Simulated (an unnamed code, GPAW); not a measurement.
# STM contrast on CO/Ru(0001), part 2 of 4

Aim: Tersoff-Hamann images of CO/Ru(0001) at several biases.

GPAW 26.7.0 and the unnamed code; unnamed-code plane waves; slab in vacuum with a dipole correction, relaxation (the session's first sound run).

So far: Set-up; Relaxing the atoms.

### Step 2. Relaxing the atoms (continued)

Electrostatic potential energy of an electron (with the applied field's), less the Fermi level, planar mean against z:

```
z (Å)  electrostatic potential energy of an electron (with the applied field's), less the Fermi level, planar mean (eV)
  0.0                                                                                                              6.28
  0.5                                                                                                              5.23
  1.0                                                                                                              5.06
  1.5                                                                                                              5.06
  2.0                                                                                                              5.06
  2.5                                                                                                              5.06
  3.0                                                                                                              5.05
  3.5                                                                                                              5.05
  4.0                                                                                                              5.03
  4.5                                                                                                              4.94
  5.0                                                                                                              4.65
  5.5                                                                                                              3.61
  6.0                                                                                                            -0.127
  6.5                                                                                                             -15.3
  7.0                                                                                                             -28.5
  7.5                                                                                                             -15.5
  8.0                                                                                                             -2.11
  8.5                                                                                                             -10.4
  9.0                                                                                                             -27.4
  9.5                                                                                                             -21.4
 10.0                                                                                                             -4.19
 10.5                                                                                                             -6.53
 11.0                                                                                                             -24.8
 11.5                                                                                                             -24.7
 12.0                                                                                                             -6.31
 12.5                                                                                                             -1.69
 13.0                                                                                                             -16.1
 13.5                                                                                                             -28.6
 14.0                                                                                                             -15.8
 14.5                                                                                                             -5.48
 15.0                                                                                                             -11.0
 15.5                                                                                                             -3.31
 16.0                                                                                                             -5.11
 16.5                                                                                                             -1.27
 17.0                                                                                                              6.40
 17.5                                                                                                              7.37
 18.0                                                                                                              7.48
 18.5                                                                                                              7.50
 19.0                                                                                                              7.50
 19.5                                                                                                              7.50
 20.0                                                                                                              7.50
 20.5                                                                                                              7.50
 21.0                                                                                                              7.50
 21.5                                                                                                              7.50
 22.0                                                                                                              7.50
 22.5                                                                                                              7.50
 23.0                                                                                                              6.98
```

Valence density, planar mean against z:

z (Å), valence density, planar mean (e/Å³) and a bar:
```
      3.0       0.00 
      3.5       0.00 
      4.0       0.00 
      4.5       0.00 
      5.0       0.01 
      5.5       0.05 #
      6.0       0.21 ###
      6.5       1.17 ################
      7.0       2.20 ##############################
      7.5       1.19 ################
      8.0       0.39 #####
      8.5       0.80 ###########
      9.0       2.10 #############################
      9.5       1.60 ######################
     10.0       0.47 ######
     10.5       0.59 ########
     11.0       1.90 ##########################
     11.5       1.90 ##########################
     12.0       0.56 ########
     12.5       0.35 #####
     13.0       1.22 #################
     13.5       2.18 ##############################
     14.0       1.17 ################
     14.5       0.55 #######
     15.0       0.50 #######
     15.5       0.54 #######
     16.0       0.95 #############
     16.5       0.71 ##########
     17.0       0.11 ##
     17.5       0.01 
     18.0       0.00 
     18.5       0.00
```

The relaxation lowered the energy of the cell by 0.234 eV.

### Step 3. Plane waves, PBE

With the geometry fixed, the planar mean of the potential gives the vacuum level on each side.

This step: GPAW, PAW setups; slab in vacuum (GPAW 26.7.0).

The input, run.py:

```python
import json
import numpy as np
from ase import Atoms
from ase.dft.stm import STM
from gpaw import GPAW, PW

slab = Atoms(
    ['Ru', 'Ru', 'Ru', 'Ru', 'C', 'O'],
    positions=[
        [2.70000, 1.55885, 7.00000],
        [-0.00000, 0.00000, 9.13840],
        [2.70000, 1.56257, 11.24827],
        [-0.00000, 0.08732, 13.48812],
        [1.35000, 0.57662, 15.00740],
        [1.35000, 0.63314, 16.17527]],
    cell=[[2.7, 0.0, 0.0], [1.35, 2.33827, 0.0], [0.0, 0.0, 23.33756]],
    pbc=[True, True, False])

slab.calc = GPAW(mode=PW(500), xc='PBE', kpts={'size': (13, 13, 1), 'gamma': True},
                 occupations={'name': 'fermi-dirac', 'width': 0.1}, nbands='140%',
                 convergence={'density': 1e-05}, maxiter=200,
                 poissonsolver={'dipolelayer': 'xy'},
                 symmetry={'tolerance': 1e-3}, txt='slab.txt')
result = {}
energy = slab.get_potential_energy()
fermi = slab.calc.get_fermi_level()
v = slab.calc.get_electrostatic_potential().mean((0, 1)) - fermi
n = slab.calc.get_pseudo_density().mean((0, 1))
L = slab.cell[2, 2]
z = np.arange(len(v)) * L / len(v)
low, high = slab.positions[:, 2].min(), slab.positions[:, 2].max()
below, above = np.interp([low - 4.8, high + 4.8], z, v)
slopes = [np.interp(x, z, np.gradient(v, z)) for x in (low - 4.8, high + 4.8)]
eps = np.array([[slab.calc.get_eigenvalues(k, s) for k in range(len(slab.calc.get_ibz_k_points()))]
                for s in range(slab.calc.get_number_of_spins())]) - fermi
top, bottom = eps[eps < 0].max(), eps[eps > 0].min()
dipole = slab.get_dipole_moment()[2]
print(f'energy {energy:.4f} eV, Fermi level {fermi:.4f} eV, dipole {dipole:.5f} e A')
print(f'potential 4.8 A off the faces, from the Fermi level: lower {below:.4f} eV, upper {above:.4f} eV')
print(f'slope of the potential there: lower {slopes[0]:.5f}, upper {slopes[1]:.5f} eV/A')
print(f'nearest levels on the mesh: {top:.4f} and {bottom:.4f} eV')
print('magnetic moment', round(slab.get_magnetic_moment(), 3))
result.update(energy=energy, fermi=fermi, dipole=dipole, below=below, above=above, slopes=slopes, edges=[top, bottom],
              z=z.tolist(), v=v.tolist(), n=n.tolist(), positions=slab.positions.tolist(),
              forces=slab.get_forces(apply_constraint=False).tolist(), moments=slab.get_magnetic_moments().tolist())

# Images need the states of the whole zone, up to time reversal
slab.calc = slab.calc.fixed_density(symmetry={'point_group': False}, txt='states.txt',
                                    convergence={'bands': 'CBM+1.8'})
stm = STM(slab)
result['stm'] = []
for bias in [-2.0, -1.0, 1.5]:
    height = high + 3.0
    current = stm.get_averaged_current(bias, height)
    x, y, h = stm.scan(bias, current)
    i, f = divmod(height / L * stm.ldos.shape[2], 1)
    I = abs((1 - f) * stm.ldos[:, :, int(i)] + f * stm.ldos[:, :, int(i) + 1])
    print(f'bias {bias} V: mean current at 3.0 A {current:.4e}, corrugation {np.ptp(h):.4f} A')
    result['stm'].append(dict(bias=bias, current=current, h=(h - high).tolist(), I=I.tolist()))
json.dump(result, open('result.json', 'w'))
```

Started as:

```bash
$ OMP_NUM_THREADS=1 OPENBLAS_NUM_THREADS=2 python run.py
```

Numbers of over 12 decimals in the logs are rounded to 6 here.

Output:

```text
energy -51.5637 eV, Fermi level 2.2600 eV, dipole -0.08507 e A
potential 4.8 A off the faces, from the Fermi level: lower 5.0429 eV, upper 7.4668 eV
slope of the potential there: lower -0.00168, upper 0.00009 eV/A
nearest levels on the mesh: -0.0289 and 0.0169 eV
magnetic moment 0.0
bias -2.0 V: mean current at 3.0 A 7.1564e-07, corrugation 0.2953 A
bias -1.0 V: mean current at 3.0 A 3.8323e-07, corrugation 0.4319 A
bias 1.5 V: mean current at 3.0 A 4.3196e-07, corrugation 0.2797 A
```

This step gave:

```yaml
dipole_along_the_normal: -0.08507 e·Å
levels_nearest_the_fermi_level_on_the_mesh: -0.02892, 0.01692 eV from the Fermi level
upper_work_function: 7.467 eV
lower_work_function: 5.043 eV
corrugation_minus_2: 0.2953 Å
corrugation_minus_1: 0.4319 Å
corrugation_1p5: 0.2797 Å
```

Electrostatic potential energy of an electron (without an applied field's), less the Fermi level, planar mean against z:

```
z (Å)  electrostatic potential energy of an electron (without an applied field's), less the Fermi level, planar mean (eV)
  0.0                                                                                                                6.26
  0.5                                                                                                                5.04
  1.0                                                                                                                5.04
  1.5                                                                                                                5.04
  2.0                                                                                                                5.04
  2.5                                                                                                                5.04
  3.0                                                                                                                5.04
  3.5                                                                                                                5.03
  4.0                                                                                                                5.01
  4.5                                                                                                                4.93
  5.0                                                                                                                4.64
  5.5                                                                                                                3.62
  6.0                                                                                                             -0.0598
  6.5                                                                                                               -12.8
  7.0                                                                                                               -28.0
  7.5                                                                                                               -13.1
  8.0                                                                                                               -2.02
  8.5                                                                                                               -8.52
  9.0                                                                                                               -26.7
  9.5                                                                                                               -19.1
 10.0                                                                                                               -3.64
 10.5                                                                                                               -5.64
 11.0                                                                                                               -23.3
 11.5                                                                                                               -23.1
 12.0                                                                                                               -5.23
 12.5                                                                                                               -1.50
 13.0                                                                                                               -13.6
 13.5                                                                                                               -28.3
 14.0                                                                                                               -13.3
 14.5                                                                                                               -4.91
 15.0                                                                                                               -14.1
 15.5                                                                                                               -2.53
 16.0                                                                                                               -8.01
 16.5                                                                                                               -1.22
 17.0                                                                                                                6.38
 17.5                                                                                                                7.33
 18.0                                                                                                                7.45
 18.5                                                                                                                7.46
 19.0                                                                                                                7.47
 19.5                                                                                                                7.47
 20.0                                                                                                                7.47
 20.5                                                                                                                7.47
 21.0                                                                                                                7.47
 21.5                                                                                                                7.47
 22.0                                                                                                                7.47
 22.5                                                                                                                7.47
 23.0                                                                                                                7.29
```

Pseudo valence density, planar mean against z:

```
z (Å)  pseudo valence density, planar mean (e/Å³)
  3.0                                      8.9e-5
  3.5                                      3.2e-4
  4.0                                     0.00116
  4.5                                     0.00405
  5.0                                      0.0144
  5.5                                      0.0518
  6.0                                       0.202
  6.5                                       0.959
  7.0                                        2.56
  7.5                                       0.980
  8.0                                       0.386
  8.5                                       0.673
  9.0                                        2.37
  9.5                                        1.47
 10.0                                       0.448
 10.5                                       0.534
 11.0                                        1.98
 11.5                                        1.94
 12.0                                       0.493
 12.5                                       0.341
 13.0                                        1.03
 13.5                                        2.58
 14.0                                       0.956
 14.5                                       0.549
 15.0                                       0.501
 15.5                                       0.534
 16.0                                       0.945
 16.5                                       0.701
 17.0                                       0.109
 17.5                                      0.0137
 18.0                                     0.00166
 18.5                                      2.0e-4
```

Tip height over the top atom over a1 and a2. Sample bias -2 V, constant current at the mean current 3.0 Å over the top atom.

Ten even steps from '0' (2.78 Å) to '9' (3.08 Å):
```
88778755557877
77778877677887
76678887777888
76667888878888
77777788888888
75575578888888
95222259888888
99321239988988
89421124988998
88521012588888
88721001278899
88952111259888
87893233239878
88787435347878
```
Columns: a1 from 0 to 0.929; rows upwards: a2 from 0 to 0.929.

Local density of states summed over the bias window over a1 and a2. Sample bias -2 V, constant height 3.0 Å over the top atom.

Values in units of 1e-6 arbitrary, 14 rows by 14 columns:
```
0.9 0.9 0.8 0.7 0.8 0.7 0.7 0.7 0.7 0.7 0.7 0.8 0.7 0.8
0.8 0.8 0.8 0.7 0.8 0.8 0.7 0.7 0.7 0.7 0.7 0.8 0.8 0.7
0.7 0.7 0.7 0.7 0.8 0.9 0.8 0.8 0.7 0.7 0.8 0.8 0.9 0.8
0.8 0.7 0.6 0.7 0.8 0.8 0.9 0.9 0.8 0.8 0.8 0.9 0.9 0.8
0.7 0.7 0.7 0.7 0.7 0.7 0.8 0.8 0.8 0.8 0.8 0.8 0.8 0.8
0.7 0.6 0.7 0.7 0.7 0.6 0.7 0.8 0.8 0.8 0.8 0.8 0.8 0.8
0.8 0.7 0.6 0.5 0.5 0.6 0.7 0.8 0.8 0.8 0.9 0.9 0.8 0.8
0.8 0.8 0.6 0.4 0.4 0.4 0.6 0.8 0.8 0.8 0.9 1.0 0.9 0.8
0.8 0.8 0.6 0.4 0.4 0.4 0.4 0.6 0.8 0.8 0.9 1.0 1.0 0.9
0.8 0.7 0.6 0.4 0.3 0.4 0.3 0.4 0.6 0.7 0.8 0.9 1.0 0.9
0.9 0.8 0.7 0.5 0.3 0.4 0.4 0.3 0.5 0.7 0.8 0.9 1.0 1.0
0.8 0.8 0.8 0.7 0.4 0.4 0.4 0.4 0.4 0.7 0.8 0.8 0.8 0.9
0.8 0.8 0.8 0.8 0.6 0.5 0.5 0.5 0.5 0.6 0.8 0.8 0.8 0.8
0.9 0.8 0.7 0.8 0.7 0.6 0.6 0.6 0.6 0.6 0.7 0.8 0.7 0.8
```
Columns: a1 from 0 to 0.929; rows upwards: a2 from 0 to 0.929.

Tip height over the top atom over a1 and a2. Sample bias -1 V, constant current at the mean current 3.0 Å over the top atom.

Ten even steps from '_' (2.64 Å) to '@' (3.08 Å):
```
@@@@%%%%%%##**++++**##%%%%%%
%%%%%%@@@@%%%%##**##%%%%@@@@
%%%%%%%%@@%%%%%%####%%%%%%@@
%%%%##%%%%%%%%%%%%%%%%%%%%%%
%%##%%%%##%%%%%%%%%%%%%%%%%%
%%****##****%%%%%%%%%%%%%%%%
@@++========++@@%%%%@@@@%%%%
@@%%====--====%%@@%%@@@@@@%%
@@@@==--::::--==@@@@@@@@@@@@
@@%%**==::__::==**%%@@@@@@@@
@@@@%%==--....--==%%@@@@@@@@
@@@@@@##==--::--==##@@@@@@@@
@@@@@@@@++==----==++@@@@@@@@
@@@@%%@@%%++======++%%@@%%@@
```
Columns: a1 from 0 to 0.929; rows upwards: a2 from 0 to 0.929.

Local density of states summed over the bias window over a1 and a2. Sample bias -1 V, constant height 3.0 Å over the top atom.

Ten even steps from '_' (1.32 × 1e-7 arbitrary) to '@' (5.82 × 1e-7 arbitrary):
```
%%%%##****++========++****##
##**######**++======++**####
**++++**####**++====++**####
**++++++**##****++++++****##
++++++++++++****************
++====++====++******##******
**==--::::--==******####****
**++::..__..::++****##%%##**
**++--________--++**##@@@@##
##**==..______..==**##@@@@@@
%%**++::________::++**%%@@@@
%%##**++::______::++**##%%@@
%%##****==::....::==****##%%
%%##****++==------==++****##
```
Columns: a1 from 0 to 0.929; rows upwards: a2 from 0 to 0.929.

[end of part 2 of 4]

[Logs are printed without paths, hosts, clocks, repeated set-up lines and the standing remarks that a program may print on its own settings, such as how far it seeks lower states.]

[Hosts, paths, dates, database ids (printed as entryN), source tags and the programs' standing remarks are cut or masked in the printed files.]
